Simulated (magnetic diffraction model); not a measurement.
**Which magnetic order? Al2Cr2B3**

Space group R-3m (no. 166), a = 3.1090 Å, c = 23.6800 Å.

```
site  atom    x    y       z
  6c    Cr  2/3  1/3  0.2057
  6c    Al  2/3  1/3  0.0373
  3a     B    0    0       0
  6c     B  2/3  1/3  0.1179
```

The compound is invented for this exercise: a known structure type with other elements, its cell scaled to their sizes and not relaxed.

Only Cr is taken to order (form factors of Cr2+); orders and moment sizes are assumed, and not adapted to the symmetry. Radiation: neutrons of λ = 1.594 Å (absorption by B left out), 1.5° to 75°; isotropic B of 0.64 Å² (Cr), 0.98 Å² (Al) and 0.99 Å² (B). Simulated constant-wavelength pattern: nuclear and magnetic terms add, the magnetic one as |2.695 fm × Σ f S⊥ exp(2πi Q·r) exp(−B s²)|², summed over all Q at one angle with the factor 1/(sin²θ cos θ). For a modulated order the moment at position r is S exp(−2πi k·r) + c.c., with S = m/2 for a sine wave of amplitude m and S = m(u + iv)/2 for moments turning in a plane, u and v being orthogonal unit vectors in it; the phase factor of the sum at Q = H + k is then exp(2πi H·r). Free-ion form factors, Sears's scattering lengths of 1992, no absorption; a label names one of the reflections at its angle. The strongest nuclear line in the range is 100, and lines under 0.2 are left out.

Above the ordering temperature:

```tsv
2θ (°)	index	I
11.59	(0 0 3)	1.6
23.30	(0 0 6)	4.6
34.66	(1 0 1)	38.2
35.27	(0 0 9)	27.2
35.34	(0 1 2)	34.0
37.95	(1 0 4)	15.8
39.81	(0 1 5)	2.4
44.46	(1 0 7)	9.2
47.17	(0 1 8)	7.0
47.64	(0 0 12)	18.5
53.26	(1 0 10)	40.4
56.59	(0 1 11)	8.9
60.64	(0 0 15)	1.6
61.69	(1 1 0)	100.0
63.01	(1 1 3)	0.5
63.78	(1 0 13)	7.3
66.88	(1 1 6)	3.6
67.62	(0 1 14)	43.8
72.74	(0 2 1)	9.6
73.10	(1 1 9)	41.6
73.14	(2 0 2)	8.6
74.58	(0 0 18)	1.4
```
(The table stops after 22 lines; 1 more lie at higher angle.)

Below it (cell unchanged):

```tsv
2θ (°)	I
10.81	41.0
11.59	1.6
12.37	30.5
22.51	15.8
23.30	4.6
24.09	13.1
34.46	2.8
34.58	3.4
34.66	38.2
34.77	3.4
35.17	6.4
35.27	27.2
35.34	34.0
35.53	6.2
36.08	2.4
37.95	15.8
39.42	2.9
39.81	2.4
40.23	2.7
43.95	1.4
44.46	9.2
44.98	1.3
47.17	7.0
47.64	18.5
52.62	1.8
53.26	40.4
53.91	1.6
55.91	0.5
56.59	8.9
57.28	0.4
60.64	1.6
61.69	100.0
62.84	0.5
63.01	0.5
63.03	0.6
63.19	0.5
```
(The table stops after 36 lines; 17 more lie at higher angle.)

**Question.** Find the propagation vector, then choose among these models:
A. a sine wave with moments along [010] (amplitudes given), 2.46 μB on Cr; signs + at (2/3, 1/3, 0.2057), − at (0, 0, 0.1276)
B. moments turning in the plane of [001] and [100], 2.46 μB on Cr; signs + at (2/3, 1/3, 0.2057), − at (0, 0, 0.1276)
C. moments turning in the plane of [100] and [010], 2.46 μB on Cr; signs + at (2/3, 1/3, 0.2057), − at (0, 0, 0.1276)
D. a sine wave with moments along [100] (amplitudes given), 2.46 μB on Cr; signs + at (2/3, 1/3, 0.2057), − at (0, 0, 0.1276)

The new lines index as (0 0 14/5) at 10.81°, (0 0 16/5) at 12.37°, (0 0 29/5) at 22.51° and (0 0 31/5) at 24.09°, that is as H ± k with k = (0 0 1/5). Satellites come in pairs about each point of the reciprocal lattice.

Magnetic intensity, observed (below minus above) and for each model:

| 2θ (°) | index | observed | A | B | C | D |
| --- | --- | --- | --- | --- | --- | --- |
| 10.81 | (0 0 14/5) | 41.0 | 20.5 | 20.5 | 41.0 | 20.5 |
| 12.37 | (0 0 16/5) | 30.5 | 15.3 | 15.3 | 30.5 | 15.3 |
| 22.51 | (0 0 29/5) | 15.8 | 7.9 | 7.9 | 15.8 | 7.9 |
| 24.09 | (0 0 31/5) | 13.1 | 6.6 | 6.6 | 13.1 | 6.6 |
| 34.58 | (1 0 4/5) | 3.4 | 1.7 | 5.0 | 3.4 | 1.7 |
| 34.77 | (1 0 6/5) | 3.4 | 1.7 | 4.9 | 3.4 | 1.7 |
| 35.17 | (0 1 9/5) | 6.4 | 3.2 | 9.1 | 6.4 | 3.2 |
| 35.53 | (0 1 11/5) | 6.2 | 3.1 | 8.7 | 6.2 | 3.1 |

Model C matches.

The structure used: k = (0 0 1/5), moments turning in the plane of [100] and [010], 2.46 μB on Cr; signs + at (2/3, 1/3, 0.2057), − at (0, 0, 0.1276).

[Logs are printed without paths, hosts, clocks, repeated set-up lines and the standing remarks that a program may print on its own settings, such as how far it seeks lower states.]
